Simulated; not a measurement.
Records of electronic-structure calculations.

### Lattice dynamics of PbSe2 (model cell, started as rutile)

Symmetry: P4_2/mnm, No. 136, tetragonal system. Conventional cell: a = 6.594 Å, b = 6.594 Å, c = 4.191 Å, α = 90.00°, β = 90.00°, γ = 90.00°. Nearest to Pb lie 6 Se at 2.79 to 2.82 Å. Se has 3 Pb at 2.79 to 2.82 Å nearest. Farther neighbours and most contacts between anions are not listed.

```
Pb Se
1.0
     6.59395    0.00000    0.00000
     0.00000    6.59395    0.00000
     0.00000    0.00000    4.19052
Pb Se
2 4
Direct
  0.00000 0.00000 0.00000
  0.50000 0.50000 0.50000
  0.30284 0.30284 0.00000
  0.69716 0.69716 0.00000
  0.80284 0.19716 0.50000
  0.19716 0.80284 0.50000
```

```yaml
method: DFT PBEsol, scalar-relativistic, plane waves, PAW
program: unnamed code
settings_of_one_run: cutoff 420 eV, 6×6×8 k-mesh, 2×2×2 q-mesh, Methfessel-Paxton occupations, smearing width 0.2 eV
cost: 4 runs, 19 min in all on 8 threads of Arm Neoverse N1, shared host (the runs of this entry)
notes: The structure was built from a prototype and need not be the compound’s stable phase. The program’s warnings: eigensolver not converged, metallic iterate and phonon interpolation lacks dipole term. With no gap, or one that is small against the smearing, the frequencies hang on the k mesh and the smearing, most of all near Kohn anomalies. A semilocal functional can close a gap that the real compound would have, so the metallic treatment may be an artefact of the level. Spin-orbit coupling is left out, which can matter for the heavy elements here. A phonon run warned that its eigensolver left some bands unconverged in a pass. The starting cell was built on a prototype and not taken from a measurement, so the phase need not exist. The q mesh stands for a supercell only 8.4 Å across, so branches between the solved wavevectors are rough. These are harmonic frequencies at zero temperature: anharmonic shifts, linewidths and thermal expansion are left out.
space_group_after_relaxation_within_0p01_a: P4_2/mnm
volume_per_atom: 30.4 Å³
electronic_character: no gap on this mesh
highest_optical_mode_at_the_zone_centre_no_lo_to_term: 164 cm⁻¹
lowest_optical_zone_centre_mode: -74.0 cm⁻¹
lowest_mode_on_the_q_mesh_acoustic_modes_at_gamma_apart: -77.3 cm⁻¹
highest_frequency_on_the_path_or_at_a_solved_wavevector: 173 cm⁻¹
imaginary_modes_on_the_2x2x2_q_mesh: yes
```

Modes are clearly imaginary (beyond 10i cm⁻¹) at 6 of the 6 irreducible wavevectors, most at q = (-0.5, -0.5, 0) (77.3i cm⁻¹), so this structure is not a minimum of the energy. The optical modes at Γ span -74 to 164 cm⁻¹ (negative means imaginary).

[Logs are printed without paths, hosts, clocks, repeated set-up lines and the standing remarks that a program may print on its own settings, such as how far it seeks lower states.]

[Hosts, paths, dates, database ids (printed as entryN), source tags and the programs' standing remarks are cut or masked in the printed files.]
